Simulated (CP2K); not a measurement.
1,2,3-triazole has these distinct N atoms: N3 (bonded to C and N) and N4 (bonded to 2 N and H).

```xyz
8

C    -0.7870   -0.5906    0.2469
C    -0.6691    0.7308   -0.2172
N     0.6335    1.0178   -0.3851
N     1.2325   -0.1169   -0.0202
N     0.4426   -1.1225    0.3630
H    -1.6657   -1.1736    0.4972
H    -1.4284    1.4724   -0.4359
H     2.2417   -0.2174   -0.0488
```

Their partial N K spectra (CP2K XAS_TDP, all-electron GAPW, PBEh(45%), aug-cc-pVDZ, TDA, GW2X-corrected core level, no relativity) are given in random order, each times the number of alike atoms.

Gaussian full width 0.5 eV, oscillator strength per eV, alike atoms added, rows of zeros left out:

| E (eV) | curve 1 | curve 2 |
| --- | --- | --- |
| 400.25 | 0.000 | 0.001 |
| 400.50 | 0.000 | 0.015 |
| 400.75 | 0.000 | 0.108 |
| 401.00 | 0.000 | 0.199 |
| 401.25 | 0.000 | 0.093 |
| 401.50 | 0.000 | 0.011 |
| 402.50 | 0.002 | 0.000 |
| 402.75 | 0.022 | 0.000 |
| 403.00 | 0.066 | 0.000 |
| 403.25 | 0.050 | 0.000 |
| 403.50 | 0.009 | 0.000 |
| 404.75 | 0.000 | 0.004 |
| 405.00 | 0.001 | 0.016 |
| 405.25 | 0.008 | 0.018 |
| 405.50 | 0.028 | 0.013 |
| 405.75 | 0.025 | 0.014 |
| 406.00 | 0.006 | 0.014 |
| 406.25 | 0.000 | 0.025 |
| 406.50 | 0.000 | 0.029 |
| 406.75 | 0.000 | 0.018 |
| 407.00 | 0.000 | 0.062 |
| 407.25 | 0.001 | 0.134 |
| 407.50 | 0.002 | 0.077 |
| 407.75 | 0.010 | 0.012 |
| 408.00 | 0.032 | 0.007 |
| 408.25 | 0.044 | 0.027 |
| 408.50 | 0.020 | 0.045 |
| 408.75 | 0.014 | 0.038 |
| 409.00 | 0.056 | 0.036 |
| 409.25 | 0.083 | 0.023 |
| 409.50 | 0.051 | 0.012 |
| 409.75 | 0.046 | 0.019 |
| 410.00 | 0.030 | 0.025 |
| 410.25 | 0.006 | 0.027 |
| 410.50 | 0.001 | 0.026 |
| 410.75 | 0.000 | 0.010 |
| 411.00 | 0.000 | 0.002 |
| 411.25 | 0.000 | 0.009 |
| 411.50 | 0.000 | 0.031 |
| 411.75 | 0.001 | 0.037 |
| 412.00 | 0.003 | 0.021 |
| 412.25 | 0.001 | 0.012 |
| 412.50 | 0.002 | 0.012 |
| 412.75 | 0.008 | 0.008 |
| 413.00 | 0.012 | 0.006 |
| 413.25 | 0.005 | 0.007 |

Which curve belongs to which atom?

Curve 1: N4 (bonded to 2 N and H), leading line at 403.07 eV (f = 0.038 an atom), ionisation energy 408.41 eV, term value 5.34 eV. Curve 2: N3 (bonded to C and N), leading line at 400.99 eV (f = 0.053 an atom), ionisation energy 406.90 eV, term value 5.91 eV. The leading line of an atom is its first one with 35 % of the strongest within 2.5 eV of its lowest line over the strength cut. A line lies at the core ionisation energy, which rises as an atom loses charge to its neighbours or to a π system, less the term value, which is large for a low π* or σ* orbital with weight on that atom.

Run time: 17 s on 2 threads of Arm Neoverse V2, shared host (CP2K, core-level spectrum, PBEh(45%), all-electron, C2H3N3, 8 atoms, basis aug-cc-pVDZ).

[Banner, clock and machine lines of the logs are left out without a mark of their own.]

[Logs are printed without paths, hosts, clocks, repeated set-up lines and the standing remarks that a program may print on its own settings, such as how far it seeks lower states.]

[Hosts, paths, dates, database ids (printed as entryN), source tags and the programs' standing remarks are cut or masked in the printed files.]
